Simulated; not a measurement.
## Decaying states in the gap of K2Na2I2O: band edges

PBEsol DFT, plane waves, PAW files.

The structure was built from a prototype and need not be the compound's stable phase.

The structure is orthorhombic, space group Imm2 (No. 44). The conventional cell has a = 4.635 Å, b = 5.241 Å, c = 16.831 Å, α = 90.00°, β = 90.00°, γ = 90.00°. Nearest to K lie 2 O at 2.62 Å and 4 I at 3.42 to 3.54 Å and 6 Na at 3.50 to 3.55 Å. Nearest to Na lie 1 O at 2.26 Å and 2 Na at 3.20 Å and 5 I at 3.34 to 3.50 Å. Nearest to K lie 1 O at 2.61 Å and 5 I at 3.43 to 3.50 Å and 2 Na at 3.53 Å. Na has 2 O at 2.32 Å and 2 Na at 3.20 Å and 6 K at 3.50 to 3.53 Å and 4 I at 3.50 to 3.89 Å nearest. I has 3 Na at 3.34 to 3.89 Å and 6 K at 3.50 to 3.54 Å nearest. Nearest to I lie 3 K at 3.42 to 3.43 Å and 6 Na at 3.50 Å. It derives from K4I2O. Na for part of the K in the K4I2O structure of space group I4/mmm. Farther neighbours and most contacts between anions are not listed.

This step gave:

| Quantity | Value |
| --- | --- |
| free energy | -21415.6892 eV |
| Fermi energy | 4.666 eV |
| gap on the k-mesh | 1.584 eV |
| gap on path | 1.584 eV, by band count; negative where bands overlap |
| direct gap on path | 1.584 eV |
| edge places on path | 0, 0 1/A along the path |

Levels at VBM (eV): -3.34, -2.71, -2.38, -2.38, -2.29, -1.99, -0.57, -0.48, 0.00, 1.58, 3.06, 3.66, 3.93, 4.54, 4.82, 5.53, 5.55.

What was run to get this?

The system, level and task follow from the heading and the kind of results. Meshes, cutoffs and thresholds can't be read from the results; these are the ones that the run used.

File input.yaml:

```yaml
crystal:
  lattice:
    - [-2.3173495426, 2.6204878802, 8.4155607368]
    - [2.3173495426, -2.6204878802, 8.4155607368]
    - [2.3173495426, 2.6204878802, -8.4155607368]
  atoms:
    - { symbol: K, position: [0.499092853, -0.000907147, 0.5] }
    - { symbol: Na, position: [0.1416707428, 0.1416707428, 0.0] }
    - { symbol: K, position: [0.8525399407, 0.8525399407, 0.0] }
    - { symbol: Na, position: [0.0104805394, 0.5104805394, 0.5] }
    - { symbol: I, position: [0.340008662, 0.340008662, 0.0] }
    - { symbol: I, position: [0.6487132083, 0.6487132083, 0.0] }
    - { symbol: O, position: [0.0074940538, 0.0074940538, 0.0] }
kpoints:
  mp_grid: { grid: [6, 6, 6] }
  band_path: { path: [VBM, CBM], npoints: 30 }
scf:
  occupations: { method: fixed }
hamiltonian:
  xc: pbesol
output:
  eigenvalues: true
  write_potential: true
  write_density: true
  volumetric_format: npy
```

Run with:

```sh
$ dft run input.yaml --threads 2 --pin off --max-ram 4096MiB --backend cpu --events-out ev --progress --plain --runs-dir out
```

Run time: 40 s on 2 threads of Intel Xeon Platinum 8488C (Sapphire Rapids), shared host (SCF and bands, PBEsol, K2Na2I2O, 7 atoms, k-mesh 6×6×6, cutoff 420 eV).

[Logs are printed without paths, hosts, clocks, repeated set-up lines and the standing remarks that a program may print on its own settings, such as how far it seeks lower states.]

[Hosts, paths, dates, database ids (printed as entryN), source tags and the programs' standing remarks are cut or masked in the printed files.]
